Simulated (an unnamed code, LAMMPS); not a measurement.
# An extra electron or hole in a frame of Li+ BF4- in ethylene carbonate and dimethyl sulfoxide and propylene carbonate from 300 K (188 atoms), part 3 of 5

Does an extra electron or hole in a frame of Li+ BF4- in ethylene carbonate and dimethyl sulfoxide and propylene carbonate from 300 K (188 atoms) stay spread out, or do the atoms trap it?

unnamed code; Kohn-Sham DFT, PBEsol, PAW (set soft_2), plane waves.

The cell: 44 C, 34 O, 76 H, 4 S, 5 B, 20 F and 5 Li. The network of contacts between molecules at the start is that of the classical potential that made the cell. Only the Γ point is sampled, in a cell whose shortest periodic width is 13 Å. The liquid is relaxed first.

So far. Step 2 (Single point at the start): The r.m.s. force at the start is 0.92 eV/Å. Step 3 (Relaxation): The relaxation converged after 59 steps, 9.84 eV below its start, with a largest force component of 0.022 eV/Å.

## (4) Single point at the relaxed geometry

One more single point at the end of the walk gives the fuller output and checks the residual forces.

Input file input.yaml:

```yaml
crystal:
  lattice:
    - [12.99565, 0.0, 0.0]
    - [0.0, 12.99565, 0.0]
    - [0.0, 0.0, 12.99565]
  atoms:
    - { symbol: C, position: [0.90166, 0.57655, 0.48479] }
    - { symbol: C, position: [0.99752, 0.62025, 0.43666] }
    - { symbol: C, position: [0.98059, 0.71682, 0.37133] }
    - { symbol: O, position: [0.98248, 0.67848, 0.26699] }
    - { symbol: C, position: [0.02109, 0.58319, 0.26677] }
    - { symbol: O, position: [0.03845, 0.53571, 0.18798] }
    [... 176 atom lines left out ...]
    - { symbol: F, position: [0.07101, 0.40235, 0.80057] }
    - { symbol: Li, position: [0.46743, 0.7599, 0.46258] }
    - { symbol: Li, position: [0.19624, 0.32602, 0.7937] }
    - { symbol: Li, position: [0.02432, 0.40463, 0.11628] }
    - { symbol: Li, position: [0.1148, 0.00679, 0.28049] }
    - { symbol: Li, position: [0.12985, 0.88728, 0.57215] }
kpoints:
  mp_grid: { grid: [1, 1, 1] }
hamiltonian:
  xc: pbesol
scf:
  occupations: { method: fixed }
output:
  forces: true
  stress: true
  populations: true
  dos:
    method: { smearing: { sigma: 0.15 } }
    de: 0.1
    projected: { site_lists: { B: [B], C: [C], F: [F], H: [H], Li: [Li] } }
  eigenvalues: true
  write_density: true
  write_potential: true
  volumetric_format: npy
  elf: true
```

On the command line:

```sh
$ dft run input.yaml --threads 4 --pin off --max-ram 8192MiB --backend cpu --events-out ev --progress --plain --runs-dir out
```

Numbers of over 12 decimals in the logs are rounded to 6 here.

Log:

```text
[...]
Crystal: 188 atoms, lattice volume = 2194.795 Å³
Basis set: ecut = 420 eV, 42931 PW (Γ), exchange–correlation on 180×180×180 points (8 copies of the dense FFT grid, shifted against one another)
Bands: 513, of which v1, the nominal top of the filled ones, is band 325 counted from 1 (324 counted from 0)
Symmetry: 1 space group operations
[...]
k-points: 1
[...]
SCF iter   1: F=—  HF=-52465.018666 eV  |F-HF|=—  |Δ(HF+E_count)|=         —  Δρ=8.01e-3  dr2=1.11e0  ethr=1.77e-3  ⟨swp⟩=5.0  Hψ=1868  notcnv=0  defer=174
[...]
SCF iter  11: F=-52464.748191 eV  HF=-52464.748191 eV  |F-HF|=2.04e-10  |Δ(HF+E_count)|=   2.57e-8  Δρ=7.89e-7  dr2=1.55e-8  ethr=1.54e-11  ⟨swp⟩=22.0  Hψ=4857  notcnv=0
SCF 1 converged in 11 iterations: F = -52464.748191 eV  dr2 = 1.55e-8
[...]
WARN: The input density's exchange-correlation potential varies sharply where the density is thin. Do not read a vacuum level from v_tot or v_xc, or from such a field of the output density. On a cell that repeats whose density bears no net charge and no dipole along the vacuum's axis use v_es (v_loc + v_h of the components); [...]
SCF converged after 11 iterations
Free energy (F): -52464.748191 eV
[...]
Internal energy: -52464.748191 eV  (E = F + TS)
E sigma→0 (E₀):  -52464.748191 eV
Fermi energy:    -0.370632 eV
[...]
--- Forces (eV/Å), atoms counted from 1 ---
  atom   1  C      0.00563292    -0.00662367     0.00323308
  atom   2  C      0.00169991     0.00404805     0.00053620
  atom   3  C      0.00599935    -0.00039321    -0.00330701
  atom   4  O      0.00034892    -0.00528819     0.01025174
  atom   5  C      0.00205669     0.00134213    -0.00587672
  atom   6  O     -0.00248242     0.00252063     0.00871150
  atom   7  O     -0.00279842     0.00295186    -0.00275646
  atom   8  H      0.00126812     0.00058189     0.00085442
  atom   9  H     -0.00087970     0.00562319    -0.00389234
  atom  10  H     -0.00051303    -0.00042440    -0.00088860
  atom  11  H     -0.00523025    -0.00010460    -0.00474498
  atom  12  H      0.00572455    -0.00333990    -0.00276661
  atom  13  H     -0.00615085    -0.00419091    -0.00156562
  atom  14  C     -0.00088967     0.00054751     0.00025876
[...]
atom 187  Li    -0.00404063     0.00249600    -0.00397118
  atom 188  Li    -0.00833932    -0.00548734    -0.01115944
  max |Σ_I F_I| component: 1.24e-4 eV/Å
--- Stress (GPa, compression-positive) ---
        0.093568       0.013061       0.032976
        0.013060       0.093114       0.071859
        0.032975       0.071858      -0.012485
  P = ⅓ Tr σ = 0.0581 GPa (0.581 kbar)
--- Band table (eV) ---
[...]
--- Löwdin populations: 188 sites ---
  site symbol       q [e]
     0      C      4.4871
     1      C      3.9031
     2      C      4.0859
[...]
187     Li      2.2174
  spilling = 0.012082 (of n_electrons = 650.000000)
```

It took 30 s on 4 threads of Intel Xeon Platinum 8488C (Sapphire Rapids), shared host; peak memory 3.4 GiB.

The program notes that the exchange-correlation potential is rough where the density is thin.

The run gave:

* free energy: -52464.7482 eV
* free energy per atom: -279.0678 eV/atom
* SCF cycles: 11
* pressure: 0.05807 GPa
* r.m.s. force component: 0.00472 eV/Å
* longest force: 0.02711 eV/Å
* Fermi energy: -0.3706 eV
* gap (highest filled to lowest empty level): 4.608 eV
* spilling of the projection: 0.01208

Löwdin charges by element (they lack the spilled electrons, 0.042 e an atom on average):

```
element  coordination  atoms  mean charge (e)  spread   least    most
      B           all      5            0.860   0.005   0.856   0.869
      C           all     44          -0.0269   0.463  -0.608   0.721
      F           all     20           -0.377  0.0147  -0.410  -0.351
      H           all     76            0.217  0.0118   0.182   0.241
     Li           all      5            0.775  0.0124   0.752   0.789
      O           all     34           -0.379   0.175  -0.817  -0.231
      S           all      4             1.20  0.0023    1.20    1.20
```

Density of states as counts of states in windows of 1 eV (from the Fermi level), total and the larger projections:

```
from (eV)  to (eV)  total   C p   F p  H s  C s
      -18      -15    0.0   0.0   0.0  0.0  0.0
      -15      -14   16.2   1.3   0.0  2.5  7.7
      -14      -13   11.8   0.8   0.0  1.9  5.7
      -13      -12    3.8   0.5   0.0  0.8  1.6
      -12      -11   23.9   3.5   0.0  4.8  9.1
      -11      -10   11.4   2.9   0.0  1.8  2.7
      -10       -9   25.3   7.0   0.0  1.6  3.0
       -9       -8    9.5   1.7   2.8  1.0  0.6
       -8       -7   37.8  11.9   5.8  3.4  0.7
       -7       -6   54.0  11.1  18.6  5.4  2.2
       -6       -5   64.2  22.0   5.2  8.1  0.5
       -5       -4   58.8  22.2  11.6  9.0  0.3
       -4       -3   90.1  19.4  35.4  9.0  0.4
       -3       -2   63.6   9.1  29.1  4.6  0.2
       -2       -1   52.1   7.2   2.6  4.7  0.2
       -1        0    7.3   0.8   0.0  0.3  0.1
        0        1    2.3   0.2   0.0  0.1  0.0
        1        4    0.0   0.0   0.0  0.0  0.0
        4        5   13.9   6.1   0.0  0.9  0.3
```

With fixed occupations the program's Fermi level is the highest filled level; weight inside the gap is the broadening of levels at its edges.

Between -26 and -18 eV lie 108 more states.

Not all projections were asked for or kept, so they needn't add up to the total.

The levels nearest the highest filled one (over half full), pooled over k-points and spins:

```
level less the highest filled one (eV)  occupation
                                 -1.12           2
                                 -1.05           2
                                -0.173           2
                               -0.0974           2
                               -0.0779           2
                                     0           2
                                  4.61           0
                                  4.68           0
                                  4.81           0
                                  4.89           0
                                  4.92           0
                                  4.93           0
```

Electrostatic potential energy in the ac plane at fractional y = 0.397, with atoms of C and H and O and S and F and Li within 0.2 Å of it. With pseudopotentials it is smooth inside the atoms' cores, unlike the true potential.

Ten even steps from '0' (-41 eV) to '9' (6 eV), each cell a mean:
```
7103999998610046899999999999999999999
8668999998510378999999999999999999999
8889999995002799999999999989999999999
8645899996214999999999999768999999999
8200499899889999999658887324899999999
9633799999999999998533345000699999999
9999999999999999999850005545899999999
9999999999999999999974348889999999999
9999999998766899999998889999999999999
9999999987311589999999999999999999999
9999999987422589999999999999999999999
9999999721467899999999999999999999999
9999998500379999999999999999999999999
9999998766789999999999999999999999999
9999999999999999999999999999999999999
9999999999999999999999999999999999999
9999999999999999999999986899865578999
9999999999999999999999974567610016899
9999999999999999999999983002511116899
8889999998548899899999985114764335899
3358999999777775358999998888998611687
3358999999988750015799999999999977997
8789999999988874257899999999999999999
8547999999865656789999999999999999999
```
Columns run along a (13.0 Å; values clipped at the 3rd and 97th percentile), rows up along c (13.0 Å). Atoms in or near the plane, at fractional coordinates: C at (0.60, 0.72), C at (0.71, 0.77), H at (0.54, 0.78), C at (0.44, 0.09), O at (0.29, 0.87), S at (0.83, 0.24), C at (0.70, 0.21), F at (0.07, 0.80), Li at (0.02, 0.12).

Valence density in the ac plane at fractional y = 0.397, with atoms of C and H and O and S and F and Li within 0.2 Å of it. It is the smooth field of the valence electrons, not physical close to the nuclei.

Ten steps, logarithmic in the rise over the least value, from '0' (0.00 × 1e0 e/Å³) to '9' (9.63 × 1e0 e/Å³), each cell a mean:
```
5897310002456665320000000000000000002
3564210013566543200000000000000000111
2332100136887421000000001221000011221
3576421125786310000011012443200011221
4799731012343100001344334565310000111
3687521000000000002466555666421000000
0122100000000000001356665554320000000
0000000111111110000235553221100000000
0000000112344321000123332100000000000
0000000123455532000111221100000000000
0000001234555431000000111000000000000
0000012456543210000000000000000000000
0000013566542100000000000000000000000
0000013454432101121000000000000000000
0000001122211012343200000000000000000
0000000000000002343200001000111210000
0000000000000000121100123322234432100
0000000000000000010000245554454453100
0000000001121100111000135665554454210
1111110002443222221100134665444566421
7751110002344445543210013332123577633
7851000000123456665420001110002355422
2321000000122345554320000000000111100
4665210001234555432100000000000000001
```
Columns run along a (13.0 Å), rows up along c (13.0 Å). Atoms in or near the plane, at fractional coordinates: C at (0.60, 0.72), C at (0.71, 0.77), H at (0.54, 0.78), C at (0.44, 0.09), O at (0.29, 0.87), S at (0.83, 0.24), C at (0.70, 0.21), F at (0.07, 0.80), Li at (0.02, 0.12).

Between filled and empty levels lie 4.61 eV (at Γ alone); a semilocal functional tends to put such gaps too low. In a disordered cell it changes from sample to sample and from frame to frame. Mean Löwdin charges: B +0.86, C -0.03, F -0.38, H +0.22, Li +0.78, O -0.38 e (they miss 1.2 % of the electrons, so they add up to more than the cell's charge).

## (5) An extra electron, atoms held

The electron count changes by one with the atoms held: a vertical process, on a uniform background, with spin and a narrow Fermi–Dirac smearing. Its energy against the neutral cell hangs on the program's zero of potential.

Input file input.yaml:

```yaml
crystal:
  lattice:
    - [12.99565, 0.0, 0.0]
    - [0.0, 12.99565, 0.0]
    - [0.0, 0.0, 12.99565]
  atoms:
    [... the 188 atom lines of step 4 ...]
total_charge: -1
kpoints:
  mp_grid: { grid: [1, 1, 1] }
hamiltonian:
  xc: pbesol
scf:
  occupations: { method: fermi_dirac, width: 0.01 }
  lower_state_search: "off"
output:
  forces: true
  stress: true
  populations: true
  dos:
    method: { smearing: { sigma: 0.15 } }
    de: 0.1
    projected: { site_lists: { B: [B], C: [C], F: [F], H: [H], Li: [Li] } }
  eigenvalues: true
  write_density: true
  write_potential: true
  volumetric_format: npy
magnetization:
  spin_polarized: true
  initial_magnetization: 1
```

Log:

```text
[...]
Crystal: 188 atoms, lattice volume = 2194.795 Å³
Basis set: ecut = 420 eV, 42931 PW (Γ), exchange–correlation on 180×180×180 points (8 copies of the dense FFT grid, shifted against one another)
Bands: 514, of which v1, the nominal top of the filled ones, is band 326 counted from 1 (325 counted from 0)
Symmetry: 1 space group operations
[...]
k-points: 1
[...]
Starting moments: Σ|m| = 1 μB on 188 of 188 sites
[...]
SCF iter   1: F=—  HF=-52564.258719 eV  |F-HF|=—  |Δ(HF+E_count)|=         —  Δρ=5.69e-2 (↑5.67e-2 ↓5.69e-2)  dr2=3.08e2  dr2_m=8.80e-3  M=1.000 μB ∫|m|=1.008 μB  β_m=1.00  ethr=3.10e-3  ⟨swp⟩=6.0  Hψ=4766  notcnv=0  defer=146
[...]
spin=Collinear: Resta preconditioning applied to the charge; magnetization (m = ρ↑ − ρ↓) channel mixes plain (no charge-response kernel on spin).
SCF iter   2: F=—  HF=-52496.004819 eV  |F-HF|=—  |Δ(HF+E_count)|=         —  Δρ=3.32e-2 (↑3.32e-2 ↓3.32e-2)  dr2=1.01e2  dr2_m=4.52e-3  M=0.725 μB ∫|m|=0.770 μB  β_m=0.30  ethr=3.10e-3  ⟨swp⟩=3.0  Hψ=1834  notcnv=0  defer=355
[...]
SCF iter   6: F=—  HF=-52460.328136 eV  |F-HF|=—  |Δ(HF+E_count)|=   3.10e-1  Δρ=2.66e-3 (↑2.66e-3 ↓2.33e-3)  dr2=7.20e-1  dr2_m=2.43e-3  M=0.746 μB ∫|m|=0.785 μB  β_m=0.30  ethr=3.48e-4  ⟨swp⟩=5.5  Hψ=1263  notcnv=0  defer=344
[...]
spin-set hold released at iteration 6 (site moments contracting): the magnetisation degrees of freedom join the quasi-Newton model from the next iteration; the mixer history was flushed
SCF iter   7: F=—  HF=-52460.274270 eV  |F-HF|=—  |Δ(HF+E_count)|=   5.39e-2  Δρ=1.73e-3 (↑1.73e-3 ↓1.53e-3)  dr2=3.27e-1  dr2_m=1.33e-3  M=0.788 μB ∫|m|=0.829 μB  β_m=0.58  ethr=1.11e-4  ⟨swp⟩=7.0  Hψ=1427  notcnv=0  defer=340
SCF iter   8: F=—  HF=-52460.391438 eV  |F-HF|=—  |Δ(HF+E_count)|=   1.17e-1  Δρ=6.24e-3 (↑6.24e-3 ↓2.22e-3)  dr2=3.66e0  dr2_m=8.28e-2  M=0.494 μB ∫|m|=0.573 μB  β_m=0.79  ethr=5.03e-5  ⟨swp⟩=8.5  Hψ=1922  notcnv=0  defer=340  recentre
[...]
SCF iter  26: F=—  HF=-52460.341955 eV  |F-HF|=—  |Δ(HF+E_count)|=   1.17e-8  Δρ=1.65e-6 (↑1.65e-6 ↓2.53e-7)  dr2=1.36e-7  dr2_m=1.49e-8  M=0.600 μB ∫|m|=0.634 μB  β_m=0.63  ethr=1.24e-11  ⟨swp⟩=2.0  Hψ=1297  notcnv=0
SCF iter  27: F=-52460.341955 eV  HF=-52460.341955 eV  |F-HF|=5.25e-9  |Δ(HF+E_count)|=   1.48e-9  Δρ=3.47e-7 (↑3.47e-7 ↓1.76e-7)  dr2=8.67e-9  dr2_m=5.44e-10  M=0.600 μB ∫|m|=0.634 μB  ethr=1.24e-11  ⟨swp⟩=6.0  Hψ=4668  notcnv=0
SCF 1 converged in 27 iterations: F = -52460.341955 eV  dr2 = 8.67e-9
[...]
SCF converged after 27 iterations
Magnetization: 0.6000 μB (325.8000 up, 325.2000 down)
Absolute magnetization: 0.6357 μB (∫|ρ↑−ρ↓|, with the PAW one-centre terms)
[...]
Per-site moments (μB) at R_I (Å): [(0.000384569, 0.453855), (0.000691094, 0.453761), (0.00104525, 0.453088), (0.000910174, 0.551162), (0.00119351, [...]
Free energy (F): -52460.341955 eV
[...]
Internal energy: -52460.330151 eV  (E = F + TS)
E sigma→0 (E₀):  -52460.336053 eV
Entropy (-TS):   -0.011804 eV (-0.063 meV/atom)
Fermi energy:    4.426007 eV
[...]
Σ components = -52460.341955   (vs F -52460.341955, Δ=0.00e0)
--- Forces (eV/Å), atoms counted from 1 ---
  atom   1  C      0.00893553     0.00188528    -0.03238736
  atom   2  C     -0.09281274     0.08625853    -0.07246975
  atom   3  C     -0.02525765    -0.09367579     0.08689273
  atom   4  O     -0.06817684    -0.03686839    -0.01432969
[...]
atom 188  Li    -0.02792519     0.03472345     0.00303962
  max |Σ_I F_I| component: 4.84e-5 eV/Å
--- Stress (GPa, compression-positive) ---
        0.169436      -0.006032       0.035097
       -0.006032       0.180005       0.104043
        0.035096       0.104042       0.067924
  P = ⅓ Tr σ = 0.1391 GPa (1.391 kbar)
--- Band table (eV) ---
[...]
--- Löwdin populations: 188 sites ---
  site symbol       q [e]    m [muB]
     0      C      4.4919     0.0022
     1      C      3.9083     0.0035
     2      C      4.0935     0.0063
[...]
187     Li      2.2402     0.0126
  spilling = 0.012294 (of n_electrons = 651.000000)
```

Wall time 97 s (4 threads); peak memory 5.6 GiB; 6.3 min of CPU time.

An extra electron, atoms held: the energy stands 4.41 eV above that of the reference, with a moment of 0.60 μB. An odd electron should give 1 μB; this run ended with the carrier shared between both spins.

The levels nearest the highest filled one (over half full), pooled over k-points and spins:

```
level less the highest filled one (eV)  occupation
                                 -4.89           1
                                 -4.83           1
                                 -4.83           1
                                     0       0.772
                                0.0262       0.198
                                0.0481       0.027
                                0.0764       0.002
                                0.0804       0.001
```

Spin density in the ac plane at fractional y = 0.397, with atoms of C and H and O and S and F and Li within 0.2 Å of it.

Ten even steps from '0' (-0.01 × 1e-2 e/Å³) to '9' (1.12 × 1e-2 e/Å³), each cell a mean:
```
0000000000396100000000000000000000000
0000000000021110000000000000000000000
0000000001200000000000000000000000000
0000000000100000000000000000000000000
0000000000000000000000000121000000000
0000000000000000000000000010000000000
0000000000000000000000000000000000000
0000000000000000000000000000000000000
0000000000000000000000000000000000000
0000000000000000000000000000000000000
0000000000001100000000000000000000000
0000000000000000000000000000000000000
0000000110000000000000000000000000000
0000000000000000000000000000000000000
0000000000000000000000000000000000000
0000000000000000000000000000000000000
0000000000000000000000000000133100000
0000000000000000000000000000133000000
0000000000000000000000000000000000000
0000000000000000000000001100000000000
0000000000000000000000000000000010000
0000000000000000000000000000000000000
0000000000000000000000000000000000000
0000000000121000000000000000000000000
```
Columns run along a (13.0 Å), rows up along c (13.0 Å). Atoms in or near the plane, at fractional coordinates: C at (0.60, 0.72), C at (0.71, 0.77), H at (0.54, 0.78), C at (0.44, 0.09), O at (0.29, 0.87), S at (0.83, 0.24), C at (0.70, 0.21), F at (0.07, 0.80), Li at (0.02, 0.12).

[end of part 3 of 5]

[Logs are printed without paths, hosts, clocks, repeated set-up lines and the standing remarks that a program may print on its own settings, such as how far it seeks lower states.]

[Hosts, paths, dates, database ids (printed as entryN), source tags and the programs' standing remarks are cut or masked in the printed files.]
